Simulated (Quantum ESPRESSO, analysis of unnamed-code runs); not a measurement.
# Calculated records

Vibrations at H_N in BN (F-43m) from displaced atoms (Quantum ESPRESSO). The cell holds 128 atoms: 64 B, 63 N and 1 H. Cell: a = 10.251 Å, b = 10.251 Å, c = 10.251 Å, α = 60.0°, β = 60.0°, γ = 60.0°. It derives from BN. Nearest the centre at fractional (0.312, 0.562, 0.562): H54 at 0.78 Å, B55 at 1.52 Å, B61 at 1.52 Å, B85 at 1.69 Å, B53 at 1.70 Å, N48 at 2.46 Å, N60 at 2.47 Å, N86 at 2.49 Å. The calculation used Quantum ESPRESSO plane-wave DFT, PBE, GBRV 1.5 PBE potentials; relaxation of all atoms of a defect supercell at fixed charge in a uniform background (and 2 further levels or steps) in Quantum ESPRESSO 7.5 and analysis of the unnamed code runs 0.2.0, with cutoff 612.256 eV, 262 bands, valence N: 5.0, H: 1.0, B: 3.0 e, potential kinds N: us, H: us, B: us in one of its runs. The atoms displaced is 8 and the highest modes are 1578, 1320, 1288, 1110 cm⁻¹. The highest mode lies on are H54, share 0.86. It took 49 runs, 53 min in all on 4 MPI ranks of Arm Neoverse V2, shared host (the runs of this entry). The highest mode lies at 1578 cm⁻¹, with a share of 0.86 on H54. In the relaxed cell the nearest neighbours of H54 are B53 at 1.32 Å, B85 at 1.37 Å and N46 at 2.11 Å. Limits: harmonic modes at zero temperature, one cell at the zone centre, and PBE's own bond lengths, which move frequencies by a few per cent; hydrogen in a bridge or a short hydrogen bond is strongly anharmonic, and modes on the outer displaced atoms depend on the cut.

[Hosts, paths, dates, database ids (printed as entryN), source tags and the programs' standing remarks are cut or masked in the printed files.]
